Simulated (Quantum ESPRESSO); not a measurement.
# 1T-CoCl2, 1 layer: solver and mixing choices, part 3 of 6

Aim: which eigensolver and mixing brings 1T-CoCl2, 1 layer to self-consistency fastest, and whether the result stays the same.

Quantum ESPRESSO 7.5; plane-wave DFT, PBE, GBRV ultrasoft pseudopotentials.

So far. Step 3 (SCF with pw.x: david, plain mixing, beta 0.4, history 8): Counted from each run's own zero (the Fermi level), the vacuum level differs from the first run's by +1 meV. Step 4 (Self-consistent run: david, plain mixing, beta 0.7 …): Counted from each run's own zero (the Fermi level), the vacuum level differs from the first run's by +0 meV.

**5. Ground state: david, TF mixing, beta 0.4, history 8**

Contents of c3.in:

```
&control
  prefix = 'c3'
  outdir = './out'
  pseudo_dir = './pseudo'
  calculation = 'scf'
  tprnfor = .true.
/
&system
  ibrav = 0
  nat = 3
  ntyp = 2
  ecutwfc = 40
  ecutrho = 200
  occupations = 'smearing'
  smearing = 'fd'
  degauss = 0.004
  assume_isolated = 'esm'
  esm_bc = 'bc1'
  nspin = 2
  starting_magnetization(2) = 0.5
/
&electrons
  conv_thr = 1e-07
  mixing_beta = 0.4
  electron_maxstep = 80
  mixing_mode = 'TF'
  diagonalization = 'david'
  mixing_ndim = 8
/
ATOMIC_SPECIES
  Cl  35.4500  cl_pbe_v1.4.uspp.F.UPF
  Co  58.9332  co_pbe_v1.2.uspp.F.UPF
CELL_PARAMETERS angstrom
  3.54000000000000 0.00000000000000 0.00000000000000
  -1.77000000000000 3.06572992939691 0.00000000000000
  0.00000000000000 0.00000000000000 18.81875671820065
ATOMIC_POSITIONS crystal
  Cl  0.666666666667 0.333333333333 -0.048322977587
  Co  0.000000000000 0.000000000000 0.000000000000
  Cl  0.333333333333 0.666666666667 0.048322977587
K_POINTS automatic
  12 12 1 0 0 0
```

Command:

```bash
$ OMP_NUM_THREADS=1 mpirun -n 4 pw.x -nk 4 -in c3.in > c3.out
```

What it wrote:

```text
[banner, memory and clock lines left out]
Program PWSCF v.7.5 starts
[...]
Message from routine setup:
[...]
number of electrons       =        31.00
     number of Kohn-Sham states=           20
     kinetic-energy cutoff     =      40.0000  Ry
     charge density cutoff     =     200.0000  Ry
[...]
number of k points=    19  Fermi-Dirac smearing, width (Ry)=  0.0040
[...]
Dense  grid:    65645 G-vectors     FFT dimensions: (  32,  32, 162)
[...]
negative rho (up, down):  1.571E-02 1.606E-02
     Starting wfcs are   21 randomized atomic wfcs
[...]
negative rho (up, down):  1.812E-02 2.199E-02
[...]
estimated scf accuracy    <       4.22467828 Ry
     total magnetization       =     4.19 Bohr mag/cell
     absolute magnetization    =     4.44 Bohr mag/cell
[...]
negative rho (up, down):  1.853E-02 2.089E-02
[...]
estimated scf accuracy    <       0.69288331 Ry
     total magnetization       =     3.00 Bohr mag/cell
     absolute magnetization    =     3.18 Bohr mag/cell
[...]
negative rho (up, down):  2.023E-02 1.927E-02
[...]
estimated scf accuracy    <       0.29864677 Ry
     total magnetization       =     3.00 Bohr mag/cell
     absolute magnetization    =     3.13 Bohr mag/cell
[...]
negative rho (up, down):  2.105E-02 1.978E-02
[...]
estimated scf accuracy    <       0.05278131 Ry
     total magnetization       =     2.68 Bohr mag/cell
     absolute magnetization    =     2.77 Bohr mag/cell
[...]
negative rho (up, down):  2.141E-02 2.035E-02
[...]
estimated scf accuracy    <       0.14412101 Ry
     total magnetization       =     1.41 Bohr mag/cell
     absolute magnetization    =     1.58 Bohr mag/cell
[...]
negative rho (up, down):  2.041E-02 1.937E-02
[...]
estimated scf accuracy    <       0.34780539 Ry
     total magnetization       =     1.39 Bohr mag/cell
     absolute magnetization    =     1.59 Bohr mag/cell
[...]
negative rho (up, down):  1.907E-02 1.833E-02
[...]
estimated scf accuracy    <       0.13885993 Ry
     total magnetization       =     1.29 Bohr mag/cell
     absolute magnetization    =     1.47 Bohr mag/cell
[...]
negative rho (up, down):  1.940E-02 1.867E-02
[...]
estimated scf accuracy    <       0.00413869 Ry
     total magnetization       =     1.35 Bohr mag/cell
     absolute magnetization    =     1.46 Bohr mag/cell
[...]
negative rho (up, down):  1.889E-02 1.815E-02
[...]
estimated scf accuracy    <       0.00888806 Ry
     total magnetization       =     1.49 Bohr mag/cell
     absolute magnetization    =     1.58 Bohr mag/cell
[...]
negative rho (up, down):  1.805E-02 1.732E-02
[...]
estimated scf accuracy    <       0.00811794 Ry
     total magnetization       =     1.40 Bohr mag/cell
     absolute magnetization    =     1.49 Bohr mag/cell
[...]
negative rho (up, down):  1.814E-02 1.740E-02
[...]
estimated scf accuracy    <       0.01301413 Ry
     total magnetization       =     1.18 Bohr mag/cell
     absolute magnetization    =     1.25 Bohr mag/cell
[...]
negative rho (up, down):  1.913E-02 1.833E-02
[...]
estimated scf accuracy    <       0.01438132 Ry
     total magnetization       =     1.23 Bohr mag/cell
     absolute magnetization    =     1.30 Bohr mag/cell
[...]
negative rho (up, down):  1.685E-02 1.627E-02
[...]
estimated scf accuracy    <       0.02376235 Ry
     total magnetization       =     1.53 Bohr mag/cell
     absolute magnetization    =     1.59 Bohr mag/cell
[...]
negative rho (up, down):  1.719E-02 1.652E-02
[...]
estimated scf accuracy    <       0.00921995 Ry
     total magnetization       =     1.00 Bohr mag/cell
     absolute magnetization    =     1.04 Bohr mag/cell
[...]
negative rho (up, down):  1.684E-02 1.623E-02
[...]
estimated scf accuracy    <       0.00616667 Ry
     total magnetization       =     1.00 Bohr mag/cell
     absolute magnetization    =     1.05 Bohr mag/cell
[...]
negative rho (up, down):  1.702E-02 1.638E-02
[...]
estimated scf accuracy    <       0.00164752 Ry
     total magnetization       =     1.00 Bohr mag/cell
     absolute magnetization    =     1.04 Bohr mag/cell
[...]
negative rho (up, down):  1.692E-02 1.626E-02
[...]
estimated scf accuracy    <       0.00010956 Ry
     total magnetization       =     1.00 Bohr mag/cell
     absolute magnetization    =     1.05 Bohr mag/cell
[...]
negative rho (up, down):  1.678E-02 1.615E-02
[...]
estimated scf accuracy    <       0.00302561 Ry
     total magnetization       =     1.00 Bohr mag/cell
     absolute magnetization    =     1.05 Bohr mag/cell
[...]
negative rho (up, down):  1.647E-02 1.587E-02
[...]
estimated scf accuracy    <       0.00003984 Ry
     total magnetization       =     1.00 Bohr mag/cell
     absolute magnetization    =     1.04 Bohr mag/cell
[...]
negative rho (up, down):  1.620E-02 1.561E-02
[...]
estimated scf accuracy    <       0.00006365 Ry
     total magnetization       =     1.00 Bohr mag/cell
     absolute magnetization    =     1.04 Bohr mag/cell
[...]
negative rho (up, down):  1.602E-02 1.542E-02
[...]
estimated scf accuracy    <       0.00004637 Ry
     total magnetization       =     1.00 Bohr mag/cell
     absolute magnetization    =     1.04 Bohr mag/cell
[...]
negative rho (up, down):  1.590E-02 1.530E-02
[...]
estimated scf accuracy    <       0.00000662 Ry
     total magnetization       =     1.00 Bohr mag/cell
     absolute magnetization    =     1.04 Bohr mag/cell
[...]
negative rho (up, down):  1.586E-02 1.526E-02
[...]
estimated scf accuracy    <       0.00000452 Ry
     total magnetization       =     1.00 Bohr mag/cell
     absolute magnetization    =     1.04 Bohr mag/cell
[...]
negative rho (up, down):  1.571E-02 1.511E-02
[...]
estimated scf accuracy    <       0.00000386 Ry
     total magnetization       =     1.00 Bohr mag/cell
     absolute magnetization    =     1.04 Bohr mag/cell
[...]
negative rho (up, down):  1.561E-02 1.502E-02
[...]
estimated scf accuracy    <       0.00000278 Ry
     total magnetization       =     1.00 Bohr mag/cell
     absolute magnetization    =     1.04 Bohr mag/cell
[...]
negative rho (up, down):  1.550E-02 1.493E-02
[...]
estimated scf accuracy    <       0.00000244 Ry
     total magnetization       =     1.00 Bohr mag/cell
     absolute magnetization    =     1.04 Bohr mag/cell
[...]
negative rho (up, down):  1.537E-02 1.485E-02
[...]
estimated scf accuracy    <       0.00000193 Ry
     total magnetization       =     1.00 Bohr mag/cell
     absolute magnetization    =     1.04 Bohr mag/cell
[...]
negative rho (up, down):  1.542E-02 1.489E-02
[...]
estimated scf accuracy    <       0.00000157 Ry
     total magnetization       =     1.00 Bohr mag/cell
     absolute magnetization    =     1.04 Bohr mag/cell
[...]
negative rho (up, down):  1.538E-02 1.486E-02
[...]
estimated scf accuracy    <       0.00000147 Ry
     total magnetization       =     1.00 Bohr mag/cell
     absolute magnetization    =     1.04 Bohr mag/cell
[...]
negative rho (up, down):  1.534E-02 1.482E-02
[...]
estimated scf accuracy    <       0.00000076 Ry
     total magnetization       =     1.00 Bohr mag/cell
     absolute magnetization    =     1.04 Bohr mag/cell
[...]
negative rho (up, down):  1.526E-02 1.471E-02
[...]
estimated scf accuracy    <       0.00000054 Ry
     total magnetization       =     1.00 Bohr mag/cell
     absolute magnetization    =     1.04 Bohr mag/cell
[...]
negative rho (up, down):  1.523E-02 1.467E-02
[...]
estimated scf accuracy    <       0.00000042 Ry
     total magnetization       =     1.00 Bohr mag/cell
     absolute magnetization    =     1.04 Bohr mag/cell
[...]
negative rho (up, down):  1.520E-02 1.465E-02
[...]
estimated scf accuracy    <       0.00000020 Ry
     total magnetization       =     1.00 Bohr mag/cell
     absolute magnetization    =     1.04 Bohr mag/cell
[...]
negative rho (up, down):  1.509E-02 1.456E-02
[...]
estimated scf accuracy    <       0.00000015 Ry
     total magnetization       =     1.00 Bohr mag/cell
     absolute magnetization    =     1.04 Bohr mag/cell
[...]
negative rho (up, down):  1.500E-02 1.450E-02
[...]
the Fermi energy is    -5.0037 ev
!    total energy              =    -365.10144373 Ry
     estimated scf accuracy    <       0.00000004 Ry
     smearing contrib. (-TS)   =      -0.00127554 Ry
     internal energy E=F+TS    =    -365.10016820 Ry
[...]
one-electron contribution =     295.43160204 Ry
     hartree contribution      =    -150.28419815 Ry
     xc contribution           =     -51.76880644 Ry
     ewald contribution        =    -458.47876564 Ry
     total magnetization       =     1.00 Bohr mag/cell
     absolute magnetization    =     1.04 Bohr mag/cell
     convergence has been achieved in  35 iterations
     negative rho (up, down):  1.500E-02 1.450E-02
[...]
Total force =     0.175136     Total SCF correction =     0.000255
[...]
```

Elapsed: 2.8 min, on 4 MPI ranks of Arm Neoverse N1, shared host; peak memory 0.66 GiB; 11 min of CPU time.

Read from the output:

- Fermi energy: -5.004 eV
- site moments: 0.0541, 0.8482, 0.0541 μB
- vacuum line at the lower end of the cell, over the Fermi level: 5.004 eV
- vacuum line at the upper end of the cell, over the Fermi level: 5.004 eV

The program's own clock; routines nest. Time by routine:

```
     routine  wall time (s)  calls
       PWSCF          169.4      1
   electrons          166.2      1
     c_bands          121.9     35
     cegterg            104    350
       h_psi          84.18   2078
        fftw          81.22  45898
    vloc_psi          74.47   2078
    sum_band           28.2     35
        newd           7.78     36
    v_of_rho           6.88     36
      calbec           6.32   2468
  add_vuspsi           4.82   2078
       s_psi           4.72   2078
h_psi:calbec           4.67   2078
```

Counted from each run's own zero (the Fermi level), the vacuum level differs from the first run's by +1 meV.

**6. SCF with pw.x: david, local-TF mixing, beta 0.7, history 8**

c4.in, as its differences from the input of step 5:

```diff
@@ -1,3 +1,3 @@
 &control
-  prefix = 'c3'
+  prefix = 'c4'
   outdir = './out'
@@ -23,5 +23,5 @@
   conv_thr = 1e-07
-  mixing_beta = 0.4
+  mixing_beta = 0.7
   electron_maxstep = 80
-  mixing_mode = 'TF'
+  mixing_mode = 'local-TF'
   diagonalization = 'david'
```

Command:

```bash
$ OMP_NUM_THREADS=1 mpirun -n 4 pw.x -nk 4 -in c4.in > c4.out
```

What it wrote:

```text
[banner, memory and clock lines left out]
Program PWSCF v.7.5 starts
[...]
Message from routine setup:
[...]
number of electrons       =        31.00
     number of Kohn-Sham states=           20
     kinetic-energy cutoff     =      40.0000  Ry
     charge density cutoff     =     200.0000  Ry
[...]
number of k points=    19  Fermi-Dirac smearing, width (Ry)=  0.0040
[...]
Dense  grid:    65645 G-vectors     FFT dimensions: (  32,  32, 162)
[...]
negative rho (up, down):  1.571E-02 1.606E-02
     Starting wfcs are   21 randomized atomic wfcs
[...]
negative rho (up, down):  2.631E-02 3.121E-02
[...]
estimated scf accuracy    <       4.22467828 Ry
     total magnetization       =     4.19 Bohr mag/cell
     absolute magnetization    =     4.44 Bohr mag/cell
[...]
negative rho (up, down):  2.635E-02 2.674E-02
[...]
estimated scf accuracy    <       0.36485589 Ry
     total magnetization       =     3.00 Bohr mag/cell
     absolute magnetization    =     3.16 Bohr mag/cell
[...]
negative rho (up, down):  2.441E-02 2.321E-02
[...]
estimated scf accuracy    <       0.11581362 Ry
     total magnetization       =     2.87 Bohr mag/cell
     absolute magnetization    =     2.99 Bohr mag/cell
[...]
negative rho (up, down):  2.310E-02 2.183E-02
[...]
estimated scf accuracy    <       0.04391928 Ry
     total magnetization       =     2.43 Bohr mag/cell
     absolute magnetization    =     2.50 Bohr mag/cell
[...]
negative rho (up, down):  2.409E-02 2.278E-02
[...]
estimated scf accuracy    <       0.05462766 Ry
     total magnetization       =     1.46 Bohr mag/cell
     absolute magnetization    =     1.60 Bohr mag/cell
[...]
negative rho (up, down):  2.021E-02 1.923E-02
[...]
estimated scf accuracy    <       0.07007097 Ry
     total magnetization       =     1.59 Bohr mag/cell
     absolute magnetization    =     1.72 Bohr mag/cell
[...]
negative rho (up, down):  1.718E-02 1.641E-02
[...]
estimated scf accuracy    <       0.02595418 Ry
     total magnetization       =     1.35 Bohr mag/cell
     absolute magnetization    =     1.49 Bohr mag/cell
[...]
negative rho (up, down):  1.707E-02 1.630E-02
[...]
estimated scf accuracy    <       0.00217394 Ry
     total magnetization       =     1.08 Bohr mag/cell
     absolute magnetization    =     1.18 Bohr mag/cell
[...]
negative rho (up, down):  1.700E-02 1.622E-02
[...]
estimated scf accuracy    <       0.00340291 Ry
     total magnetization       =     1.07 Bohr mag/cell
     absolute magnetization    =     1.14 Bohr mag/cell
[...]
negative rho (up, down):  1.595E-02 1.512E-02
[...]
estimated scf accuracy    <       0.00354499 Ry
     total magnetization       =     1.06 Bohr mag/cell
     absolute magnetization    =     1.13 Bohr mag/cell
[...]
negative rho (up, down):  1.605E-02 1.511E-02
[...]
estimated scf accuracy    <       0.00633364 Ry
     total magnetization       =     1.02 Bohr mag/cell
     absolute magnetization    =     1.09 Bohr mag/cell
[...]
negative rho (up, down):  1.582E-02 1.479E-02
[...]
estimated scf accuracy    <       0.00790917 Ry
     total magnetization       =     1.04 Bohr mag/cell
     absolute magnetization    =     1.11 Bohr mag/cell
[...]
negative rho (up, down):  1.576E-02 1.472E-02
[...]
estimated scf accuracy    <       0.01380813 Ry
     total magnetization       =     1.05 Bohr mag/cell
     absolute magnetization    =     1.13 Bohr mag/cell
[...]
negative rho (up, down):  1.553E-02 1.450E-02
[...]
estimated scf accuracy    <       0.01591878 Ry
     total magnetization       =     1.05 Bohr mag/cell
     absolute magnetization    =     1.13 Bohr mag/cell
[...]
negative rho (up, down):  1.520E-02 1.414E-02
[...]
estimated scf accuracy    <       0.01671921 Ry
     total magnetization       =     1.05 Bohr mag/cell
     absolute magnetization    =     1.13 Bohr mag/cell
[...]
negative rho (up, down):  1.487E-02 1.392E-02
[...]
estimated scf accuracy    <       0.02080869 Ry
     total magnetization       =     1.07 Bohr mag/cell
     absolute magnetization    =     1.15 Bohr mag/cell
[...]
negative rho (up, down):  1.603E-02 1.557E-02
[...]
estimated scf accuracy    <       0.01943791 Ry
     total magnetization       =     1.04 Bohr mag/cell
     absolute magnetization    =     1.12 Bohr mag/cell
[...]
negative rho (up, down):  1.654E-02 1.602E-02
[...]
estimated scf accuracy    <       0.00154962 Ry
     total magnetization       =     1.00 Bohr mag/cell
     absolute magnetization    =     1.04 Bohr mag/cell
[...]
negative rho (up, down):  1.631E-02 1.572E-02
[...]
estimated scf accuracy    <       0.00020116 Ry
     total magnetization       =     1.00 Bohr mag/cell
     absolute magnetization    =     1.04 Bohr mag/cell
[...]
negative rho (up, down):  1.573E-02 1.511E-02
[...]
estimated scf accuracy    <       0.00017970 Ry
     total magnetization       =     1.00 Bohr mag/cell
     absolute magnetization    =     1.04 Bohr mag/cell
[...]
negative rho (up, down):  1.526E-02 1.472E-02
[...]
estimated scf accuracy    <       0.00023297 Ry
     total magnetization       =     1.00 Bohr mag/cell
     absolute magnetization    =     1.04 Bohr mag/cell
[...]
negative rho (up, down):  1.505E-02 1.455E-02
[...]
estimated scf accuracy    <       0.00004444 Ry
     total magnetization       =     1.00 Bohr mag/cell
     absolute magnetization    =     1.04 Bohr mag/cell
[...]
negative rho (up, down):  1.503E-02 1.453E-02
[...]
estimated scf accuracy    <       0.00000802 Ry
     total magnetization       =     1.00 Bohr mag/cell
     absolute magnetization    =     1.04 Bohr mag/cell
[...]
negative rho (up, down):  1.502E-02 1.452E-02
[...]
estimated scf accuracy    <       0.00000069 Ry
     total magnetization       =     1.00 Bohr mag/cell
     absolute magnetization    =     1.04 Bohr mag/cell
[...]
negative rho (up, down):  1.502E-02 1.452E-02
[...]
estimated scf accuracy    <       0.00000020 Ry
     total magnetization       =     1.00 Bohr mag/cell
     absolute magnetization    =     1.04 Bohr mag/cell
[...]
negative rho (up, down):  1.500E-02 1.451E-02
[...]
estimated scf accuracy    <       0.00000021 Ry
     total magnetization       =     1.00 Bohr mag/cell
     absolute magnetization    =     1.04 Bohr mag/cell
[...]
negative rho (up, down):  1.500E-02 1.450E-02
[...]
estimated scf accuracy    <       0.00000015 Ry
     total magnetization       =     1.00 Bohr mag/cell
     absolute magnetization    =     1.04 Bohr mag/cell
[...]
negative rho (up, down):  1.500E-02 1.451E-02
[...]
estimated scf accuracy    <       0.00000016 Ry
     total magnetization       =     1.00 Bohr mag/cell
     absolute magnetization    =     1.04 Bohr mag/cell
[...]
negative rho (up, down):  1.500E-02 1.451E-02
[...]
the Fermi energy is    -5.0018 ev
!    total energy              =    -365.10144373 Ry
     estimated scf accuracy    <       0.00000001 Ry
     smearing contrib. (-TS)   =      -0.00127590 Ry
     internal energy E=F+TS    =    -365.10016783 Ry
[...]
one-electron contribution =     295.43175542 Ry
     hartree contribution      =    -150.28449276 Ry
     xc contribution           =     -51.76866485 Ry
     ewald contribution        =    -458.47876564 Ry
     total magnetization       =     1.00 Bohr mag/cell
     absolute magnetization    =     1.04 Bohr mag/cell
     convergence has been achieved in  29 iterations
     negative rho (up, down):  1.500E-02 1.451E-02
[...]
Total force =     0.174710     Total SCF correction =     0.000278
[...]
```

Wall time 2.7 min (4 MPI ranks); peak memory 0.6 GiB; 11 min of CPU time.

Read from the output:

```
Fermi energy                                                   : -5.002 eV
site moments                                                   : 0.0541, 0.8483, 0.0541 μB
vacuum line at the lower end of the cell, over the Fermi level : 5.002 eV
vacuum line at the upper end of the cell, over the Fermi level : 5.002 eV
```

The program's own clock; routines nest. Time by routine:

```
   routine  wall time (s)  calls
     PWSCF          164.4      1
 electrons            161      1
   c_bands          108.8     29
   cegterg          92.75    290
     h_psi          74.72   1914
      fftw           71.3  40372
  vloc_psi          65.96   1914
  sum_band          23.16     29
   mix_rho          16.72     29
      ffts          10.19   3562
      newd           6.36     30
  v_of_rho            5.8     30
    calbec           5.63   2244
add_vuspsi           4.34   1914
```

Counted from each run's own zero (the Fermi level), the vacuum level differs from the first run's by -1 meV.

(Continued in part 4 of 6.)

[Logs are printed without paths, hosts, clocks, repeated set-up lines and the standing remarks that a program may print on its own settings, such as how far it seeks lower states.]

[Hosts, paths, dates, database ids (printed as entryN), source tags and the programs' standing remarks are cut or masked in the printed files.]

[Maps of the electrostatic potential energy from the unnamed code leave out the sawtooth potential of an applied field or a dipole correction, so their vacuum need not be flat; planar profiles and work functions include it.]
